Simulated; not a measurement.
# The potential step between two gates: 1T-PbCl2 bilayer, AA

Two oppositely charged gates put a neutral stack in a displacement field D. The voltage between them is D/ε₀ times an electrical distance, shorter than the real one because the stack screens.

How it was computed: unnamed code, plane waves with PAW datasets (the program's set soft_2), LDA; isolated slab, charged sheets 5 Å from the outer atoms behind model barriers, atoms held. Voltages count from the uncharged case.

| run | D/ε₀ (V/nm) | step in an electron's potential, upper less lower gate (eV) |
| --- | --- | --- |
| run 1 | −1.810 | −1.893 |
| run 2 | 0.000 | 0.000 |
| run 3 | 0.905 | 0.947 |
| run 4 | 1.810 | 1.893 |
| run 5 | 2.714 | 2.839 |
| run 6 | 3.619 | ? |

**Question.** What value belongs in the row marked “?”, and how far can the other rows tell?

A least-squares line through the 5 rows shown has slope 1.0460 and intercept 0.0001; no row lies more than 0.001 eV off it. The size of the slope, 1.046 nm, is the electrical distance; the sheets are 1.849 nm apart, and screening reaches beyond the outer atoms. At 3.619 it gives 1.0460 × 3.619 + 0.0001 = 3.786 eV, beyond the rows fitted. Rounding and scatter of the rows alone allow about ±0.001 eV there.

The run itself gives 3.785 eV: a miss of −0.001 eV, or 0.0 % of the value. Screening stays linear to within 1 % over this range.

**Limits.** The gates are model sheets, not atoms. Spin-orbit coupling is left out, which changes the bands of elements this heavy.

Wall times in the study that this comes from, which may hold more runs than are used here (LDA, PbCl2, 6 atoms, cutoff 420 eV), all on 4 threads of Arm Neoverse V2, shared host:

| run | k-mesh | runs | wall time |
| --- | --- | --- | --- |
| cell relaxation | 12×12×1 | 1 | 79 s |
| SCF, bands and DOS | 24×24×1 | 3 | 66 to 75 s each |
| SCF and bands | 24×24×1 | 3 | 67 to 68 s each |
